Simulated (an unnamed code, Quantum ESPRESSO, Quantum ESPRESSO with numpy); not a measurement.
# ZrC (invented, zincblende type): band edges in two programs, part 3 of 5

Wanted: the same band-edge quantities of ZrC (invented, zincblende type) from two programs at one cell.

Quantum ESPRESSO 7.5 and the unnamed code; DFT PBE, scalar-relativistic, plane waves, PseudoDojo stringent norm-conserving pseudopotentials (the session's first sound run).

So far, gap (eV): step 4 (effective masses, Quantum ESPRESSO) 0.484.

## (6) Deformation potentials, Quantum ESPRESSO

Levels of different cells share no zero. Differences between bands need none; single edges are taken against the potential at the nuclei and a deep semicore band.

Numbers from this step:

```yaml
bulk_modulus: 146.5 GPa
conduction_volume_potential: 3.863 eV, from the deepest semicore band
valence_volume_potential: 3.208 eV, from the deepest semicore band
c11: 178.3 GPa
c12: 130.2 GPa
c44: 55 GPa
u_of_the_delta_valleys: -6.254 eV, Herring-Vogt Xi_u of that conduction valley
effective_acoustic_potentials: 3.86 eV, electrons, as the scattering model takes them: the volume part, with a shear part where a uniaxial potential or b and d were obtained; below cubic symmetry the r.m.s. over the strain directions that were run, each counted once
volume_deformation_potential_of_the_gap: 0.656 eV, dE_gap/dlnV
pressure_coefficient_of_the_gap: -4.5 meV/GPa
```

Central differences at +-0.01; hydro per unit volume strain; trig: xy = yz = xz; mean over a degenerate set; potential at the nuclei: smooth potential under a Gaussian of 0.2 Å, mean over atoms; neither reference gives absolute potentials. Deformation, by row:

```
strain        band              point  kx (Å⁻¹)  ky (Å⁻¹)  kz (Å⁻¹)  dE/d(strain), from the electrostatic potential at the nuclei (eV)  the same from the deepest semicore band (eV)  lowest branch less the mean (eV)  highest branch less the mean (eV)
 hydro  conduction    (0,-0.59,-0.41)    -1.234    -0.229     0.229                                                               3.54                                          4.04                                 -                                  -
 hydro  conduction  (0.1,-0.56,-0.35)    -1.234    -0.374     0.138                                                              3.364                                         3.863                                 -                                  -
 hydro  conduction           Γ-X 0.84     1.031         0         0                                                              3.201                                         3.701                                 -                                  -
 hydro     valence                  X    -1.234         0         0                                                              2.708                                         3.208                                 0                                  0
    zz  conduction    (0,-0.59,-0.41)    -1.234    -0.229     0.229                                                              4.635                                         5.132                                 -                                  -
    zz  conduction    (0,-0.59,-0.41)    -0.229     0.229    -1.234                                                              1.337                                         1.834                                 -                                  -
    zz  conduction  (0.1,-0.56,-0.35)    -1.234    -0.374     0.138                                                              3.054                                         3.551                                 -                                  -
    zz  conduction  (0.1,-0.56,-0.35)    -1.234     0.138    -0.374                                                              6.028                                         6.525                                 -                                  -
    zz  conduction  (0.1,-0.56,-0.35)    -0.374     0.138    -1.234                                                              1.004                                         1.501                                 -                                  -
    zz  conduction           Γ-X 0.84     1.031         0         0                                                              5.289                                         5.786                                 -                                  -
    zz  conduction           Γ-X 0.84         0         0     1.031                                                             -0.966                                        -0.469                                 -                                  -
    zz     valence                  X    -1.234         0         0                                                              1.643                                          2.14                            -1.959                              1.959
    zz     valence                  X         0         0    -1.234                                                              4.859                                         5.356                                 0                                  0
  trig  conduction    (0,-0.59,-0.41)    -1.234    -0.229     0.229                                                             -0.298                                        -0.289                                 -                                  -
  trig  conduction    (0,-0.59,-0.41)     0.229    -1.234     0.229                                                             -0.024                                        -0.015                                 -                                  -
  trig  conduction  (0.1,-0.56,-0.35)    -1.234    -0.374     0.138                                                             -0.681                                        -0.672                                 -                                  -
  trig  conduction           Γ-X 0.84     1.031         0         0                                                             -0.134                                        -0.125                                 -                                  -
  trig     valence                  X    -1.234         0         0                                                              0.084                                         0.093                            -2.683                              2.683
```

One per cent more volume, by uniform scaling, moves the gap of 0.48 eV by +7 meV.

## (7) Zone-centre phonons and dielectric response, Quantum ESPRESSO

Polar scattering is set by the two dielectric constants and the longitudinal optical modes, which linear response at the zone centre gives.

This step: DFT PBE, scalar-relativistic, plane waves, PseudoDojo stringent norm-conserving pseudopotentials (Quantum ESPRESSO 7.5).

ph.in reads:

```
phonons
&inputph
   prefix = 'x'
   outdir = './tmp'
   fildyn = 'g.dyn'
   tr2_ph = 1.0d-16
   epsil = .true.
/
0.000000000 0.000000000 0.000000000
```

scf.in reads:

```
&control
   calculation = 'scf'
   prefix = 'x'
   outdir = './tmp'
   pseudo_dir = './pseudo'
   tprnfor = .true.
   tstress = .true.
/
&system
   ibrav = 0
   nat = 2
   ntyp = 2
   ecutwfc = 82.0
   occupations = 'fixed'
   nbnd = 10
/
&electrons
   conv_thr = 1.0d-12
   mixing_beta = 0.7
   electron_maxstep = 100
/
ATOMIC_SPECIES
 Zr     91.2240  Zr.upf
 C      12.0110  C.upf
CELL_PARAMETERS angstrom
     0.000000000    2.545836114    2.545836114
     2.545836114    0.000000000    2.545836114
     2.545836114    2.545836114    0.000000000
ATOMIC_POSITIONS crystal
 Zr     0.000000000   0.000000000   0.000000000
 C      0.250000000   0.250000000   0.250000000
K_POINTS automatic
 10 10 10 0 0 0
```

The run is started by

```sh
OMP_NUM_THREADS=1 mpirun -n 4 ph.x -nk 4 -in ph.in > ph.out
```

What it wrote:

```text
[banner, memory and clock lines left out]
Program PHONON v.7.5

     ./tmp/x.save/

     IMPORTANT: XC functional enforced from input :
     Exchange-correlation= PBE
                           (   1   4   3   4   0   0   0)
     Any further DFT definition will be discarded
     Please, verify this is what you really want

     G-vector sticks info

     Reading collected, re-writing distributed wavefunctions in ./tmp/

     Number and degeneracy of irreps per q-point
       N         xq(1)         xq(2)         xq(3)   N irreps
       1   0.000000000   0.000000000   0.000000000       2
        3   3

     Calculation of q =    0.0000000   0.0000000   0.0000000

     phonons

     bravais-lattice index     =            0
     lattice parameter (alat)  =       6.8037  a.u.
     unit-cell volume          =     222.6988 (a.u.)^3
     number of atoms/cell      =            2
     number of atomic types    =            2
     kinetic-energy cut-off    =      82.0000  Ry
     charge density cut-off    =     328.0000  Ry
     convergence threshold     =      1.0E-16
     beta                      =       0.7000
     number of iterations used =            4
     Exchange-correlation= PBE
                           (   1   4   3   4   0   0   0)

     celldm(1)=    6.80369  celldm(2)=    0.00000  celldm(3)=    0.00000
     celldm(4)=    0.00000  celldm(5)=    0.00000  celldm(6)=    0.00000

     crystal axes: (cart. coord. in units of alat)
               a(1) = (  0.0000  0.7071  0.7071 )
               a(2) = (  0.7071  0.0000  0.7071 )
               a(3) = (  0.7071  0.7071  0.0000 )

     reciprocal axes: (cart. coord. in units 2 pi/alat)
               b(1) = ( -0.7071  0.7071  0.7071 )
               b(2) = (  0.7071 -0.7071  0.7071 )
               b(3) = (  0.7071  0.7071 -0.7071 )

     Atoms inside the unit cell:

     Cartesian axes

     site n.  atom      mass           positions (alat units)
        1  Zr     91.2240   tau(    1) = (    0.00000    0.00000    0.00000  )
        2  C      12.0110   tau(    2) = (    0.35355    0.35355    0.35355  )

     Computing dynamical matrix for
                    q = (   0.0000000   0.0000000   0.0000000 )

     25 Sym.Ops. (with q -> -q+G )

     G cutoff =  384.5942  (  22227 G-vectors)     FFT grid: ( 40, 40, 40)
     number of k points=    47
                       cart. coord. in units 2pi/alat
        k(    1) = (   0.0000000   0.0000000   0.0000000), wk =   0.0020000
        k(    2) = (   0.0707107   0.0707107  -0.0707107), wk =   0.0160000
        k(    3) = (   0.1414214   0.1414214  -0.1414214), wk =   0.0160000
        k(    4) = (   0.2121320   0.2121320  -0.2121320), wk =   0.0160000
        k(    5) = (   0.2828427   0.2828427  -0.2828427), wk =   0.0160000
        k(    6) = (  -0.3535534  -0.3535534   0.3535534), wk =   0.0080000
        k(    7) = (   0.1414214  -0.0000000   0.0000000), wk =   0.0120000
        k(    8) = (   0.2121320   0.0707107  -0.0707107), wk =   0.0480000
        k(    9) = (   0.2828427   0.1414214  -0.1414214), wk =   0.0480000
        k(   10) = (   0.3535534   0.2121320  -0.2121320), wk =   0.0480000
        k(   11) = (  -0.2828427  -0.4242641   0.4242641), wk =   0.0480000
        k(   12) = (  -0.2121320  -0.3535534   0.3535534), wk =   0.0480000
        k(   13) = (  -0.1414214  -0.2828427   0.2828427), wk =   0.0480000
        k(   14) = (  -0.0707107  -0.2121320   0.2121320), wk =   0.0480000
        k(   15) = (   0.0000000  -0.1414214   0.1414214), wk =   0.0240000
        k(   16) = (   0.2828427  -0.0000000   0.0000000), wk =   0.0120000
[...]
k(   40) = (   0.0000000  -0.2828427   0.4242641), wk =   0.0480000
        k(   41) = (  -0.1414214  -0.5656854   0.7071068), wk =   0.0480000
        k(   42) = (  -0.0707107  -0.4949747   0.6363961), wk =   0.0960000
        k(   43) = (   0.0000000  -0.4242641   0.5656854), wk =   0.0480000
        k(   44) = (  -0.7071068   0.1414214   0.0000000), wk =   0.0240000
        k(   45) = (  -0.1414214  -0.4242641   0.7071068), wk =   0.0480000
        k(   46) = (  -0.0707107  -0.3535534   0.6363961), wk =   0.0480000
        k(   47) = (  -0.7071068   0.2828427   0.0000000), wk =   0.0240000

     PseudoPot. # 1 for Zr read from file:
     ./pseudo/Zr.upf
     Pseudo is Norm-conserving + core correction, Zval = 12.0
     Using radial grid of 1622 points,  6 beta functions with:
                l(1) =   0
                l(2) =   0
                l(3) =   1
                l(4) =   1
                l(5) =   2
                l(6) =   2

     PseudoPot. # 2 for C  read from file:
     ./pseudo/C.upf
     Pseudo is Norm-conserving + core correction, Zval =  4.0
     Using radial grid of 1248 points,  4 beta functions with:
                l(1) =   0
                l(2) =   0
                l(3) =   1
                l(4) =   1

     Mode symmetry, T_d (-43m)  point group:

     Electric field:
     Dielectric constant
     Born effective charges as d Force / d E

     Atomic displacements:
     There are    2 irreducible representations

     Representation     1      3 modes -  To be done

     Representation     2      3 modes -  To be done

     Alpha used in Ewald sum =   2.8000

     Electric Fields Calculation

      thresh= 1.000E-02 alpha_mix =  0.700 |ddv_scf|^2 =  3.972E-07

      thresh= 6.302E-05 alpha_mix =  0.700 |ddv_scf|^2 =  1.873E-08

      thresh= 1.369E-05 alpha_mix =  0.700 |ddv_scf|^2 =  3.434E-10

      thresh= 1.853E-06 alpha_mix =  0.700 |ddv_scf|^2 =  1.082E-11

      thresh= 3.289E-07 alpha_mix =  0.700 |ddv_scf|^2 =  5.273E-13

      thresh= 7.261E-08 alpha_mix =  0.700 |ddv_scf|^2 =  6.865E-15

      thresh= 8.285E-09 alpha_mix =  0.700 |ddv_scf|^2 =  2.373E-16

      thresh= 1.541E-09 alpha_mix =  0.700 |ddv_scf|^2 =  3.863E-18

     End of electric fields calculation

          Dielectric constant in cartesian axis

          (      25.460633716       0.000000000      -0.000000000 )
          (      -0.000000000      25.460633716       0.000000000 )
          (      -0.000000000      -0.000000000      25.460633716 )

          Effective charges (d Force / dE) in cartesian axis without acoustic sum rule applied (asr)

           atom    1  Zr    Mean Z*:        4.40776
      Ex  (        4.40776        0.00000        0.00000 )
      Ey  (        0.00000        4.40776        0.00000 )
      Ez  (        0.00000        0.00000        4.40776 )
           atom    2  C     Mean Z*:       -4.39694
      Ex  (       -4.39694        0.00000       -0.00000 )
      Ey  (        0.00000       -4.39694       -0.00000 )
      Ez  (        0.00000       -0.00000       -4.39694 )

          Effective charges Sum: Mean:        0.01083
              0.01083        0.00000        0.00000
              0.00000        0.01083        0.00000
              0.00000        0.00000        0.01083

          Effective charges (d Force / dE) in cartesian axis with asr applied:
           atom    1  Zr    Mean Z*:        4.40235
      E*x (        4.40235       -0.00000        0.00000 )
      E*y (       -0.00000        4.40235        0.00000 )
      E*z (       -0.00000        0.00000        4.40235 )
           atom    2  C     Mean Z*:       -4.40235
      E*x (       -4.40235        0.00000       -0.00000 )
      E*y (        0.00000       -4.40235       -0.00000 )
      E*z (        0.00000       -0.00000       -4.40235 )

     Representation #   1 modes #   1   2   3

     Self-consistent Calculation

      thresh= 1.000E-02 alpha_mix =  0.700 |ddv_scf|^2 =  1.867E-07

      thresh= 4.321E-05 alpha_mix =  0.700 |ddv_scf|^2 =  1.285E-08

      thresh= 1.134E-05 alpha_mix =  0.700 |ddv_scf|^2 =  1.224E-10

      thresh= 1.107E-06 alpha_mix =  0.700 |ddv_scf|^2 =  7.284E-12

      thresh= 2.699E-07 alpha_mix =  0.700 |ddv_scf|^2 =  4.097E-14

      thresh= 2.024E-08 alpha_mix =  0.700 |ddv_scf|^2 =  1.994E-16

      thresh= 1.412E-09 alpha_mix =  0.700 |ddv_scf|^2 =  6.270E-18

     End of self-consistent calculation

     Convergence has been achieved

     Representation #   2 modes #   4   5   6

     Self-consistent Calculation

      thresh= 1.000E-02 alpha_mix =  0.700 |ddv_scf|^2 =  1.163E-06

      thresh= 1.078E-04 alpha_mix =  0.700 |ddv_scf|^2 =  1.085E-07

      thresh= 3.294E-05 alpha_mix =  0.700 |ddv_scf|^2 =  8.252E-10

      thresh= 2.873E-06 alpha_mix =  0.700 |ddv_scf|^2 =  1.749E-11

      thresh= 4.182E-07 alpha_mix =  0.700 |ddv_scf|^2 =  3.855E-13

      thresh= 6.209E-08 alpha_mix =  0.700 |ddv_scf|^2 =  5.835E-15

      thresh= 7.639E-09 alpha_mix =  0.700 |ddv_scf|^2 =  3.066E-16

      thresh= 1.751E-09 alpha_mix =  0.700 |ddv_scf|^2 =  1.388E-18

     End of self-consistent calculation

     Convergence has been achieved

     Number of q in the star =    1
     List of q in the star:
          1   0.000000000   0.000000000   0.000000000

          Dielectric constant in cartesian axis

          (      25.460633716       0.000000000      -0.000000000 )
          (      -0.000000000      25.460633716       0.000000000 )
          (      -0.000000000      -0.000000000      25.460633716 )

          Effective charges (d Force / dE) in cartesian axis without acoustic sum rule applied (asr)

           atom    1  Zr    Mean Z*:        4.40776
      Ex  (        4.40776        0.00000        0.00000 )
      Ey  (        0.00000        4.40776        0.00000 )
      Ez  (        0.00000        0.00000        4.40776 )
           atom    2  C     Mean Z*:       -4.39694
      Ex  (       -4.39694        0.00000       -0.00000 )
      Ey  (        0.00000       -4.39694       -0.00000 )
      Ez  (        0.00000       -0.00000       -4.39694 )

          Effective charges Sum: Mean:        0.01083
              0.01083        0.00000        0.00000
              0.00000        0.01083        0.00000
              0.00000        0.00000        0.01083

          Effective charges (d Force / dE) in cartesian axis with asr applied:
           atom    1  Zr    Mean Z*:        4.40235
      E*x (        4.40235       -0.00000        0.00000 )
      E*y (       -0.00000        4.40235        0.00000 )
      E*z (       -0.00000        0.00000        4.40235 )
           atom    2  C     Mean Z*:       -4.40235
      E*x (       -4.40235        0.00000       -0.00000 )
      E*y (        0.00000       -4.40235       -0.00000 )
      E*z (        0.00000       -0.00000       -4.40235 )

     Diagonalizing the dynamical matrix

     q = (    0.000000000   0.000000000   0.000000000 )

 **************************************************************************
     freq (    1) =       0.028744 [THz] =       0.958809 [cm-1]
     freq (    2) =       0.028744 [THz] =       0.958809 [cm-1]
     freq (    3) =       0.028744 [THz] =       0.958809 [cm-1]
     freq (    4) =      15.418911 [THz] =     514.319514 [cm-1]
     freq (    5) =      15.418911 [THz] =     514.319514 [cm-1]
     freq (    6) =      15.418911 [THz] =     514.319514 [cm-1]
 **************************************************************************

     Mode symmetry, T_d (-43m)  point group:

     freq (   1-   3) =          1.0  [cm-1]   --> T_2  G_15 P_4   I+R
     freq (   4-   6) =        514.3  [cm-1]   --> T_2  G_15 P_4   I+R
```

Numbers from this step:

* Γ frequencies: 0.96, 0.96, 0.96, 514.3, 514.3, 514.3 cm⁻¹ (negative: imaginary), no sum rule, no LO-TO term
* Γ symmetry: T_2 G_15 P_4 I+R, T_2 G_15 P_4 I+R, T_2 G_15 P_4 I+R, T_2 G_15 P_4 I+R, T_2 G_15 P_4 I+R, T_2 G_15 P_4 I+R

ε∞:

```
25.46  0.00  0.00
 0.00 25.46  0.00
 0.00  0.00 25.46
```

Born charge (rows field, columns displacement), before the sum rule (e), principal values of the symmetric part by kind of site:

```
atom  atoms with these values    low  middle   high   mean
 Zr1                        1   4.41    4.41   4.41   4.41
  C2                        1  -4.40   -4.40  -4.40  -4.40
```

In full for Zr1:

```
4.41 0.00 0.00
0.00 4.41 0.00
0.00 0.00 4.41
```

Normalised displacements of the dynamical-matrix file; no sum rule. Modes at Γ, with each element's share of the kinetic energy:

```
mode  frequency (cm⁻¹)          symmetry  Zr %  C %
   1               1.0  T_2 G_15 P_4 I+R    88   12
   2               1.0  T_2 G_15 P_4 I+R    88   12
   3               1.0  T_2 G_15 P_4 I+R    88   12
   4             514.3  T_2 G_15 P_4 I+R    12   88
   5             514.3  T_2 G_15 P_4 I+R    12   88
   6             514.3  T_2 G_15 P_4 I+R    12   88
```

Displacements in mode 5 (514.3 cm⁻¹), the largest set to 1:
```
Zr1 -0.07 -0.03  0.13
C2   0.52  0.21 -1.00
```

The ε∞ is isotropic, 25.46. Mean Born charge (rows field, columns displacement), before the sum rule: Zr1 4.41, C2 -4.40 e.

(Continued in part 4 of 5.)

[Launcher and loader lines and one remark on files are left out of these logs.]

[Logs are printed without paths, hosts, clocks, repeated set-up lines and the standing remarks that a program may print on its own settings, such as how far it seeks lower states.]

[Hosts, paths, dates, database ids (printed as entryN), source tags and the programs' standing remarks are cut or masked in the printed files.]
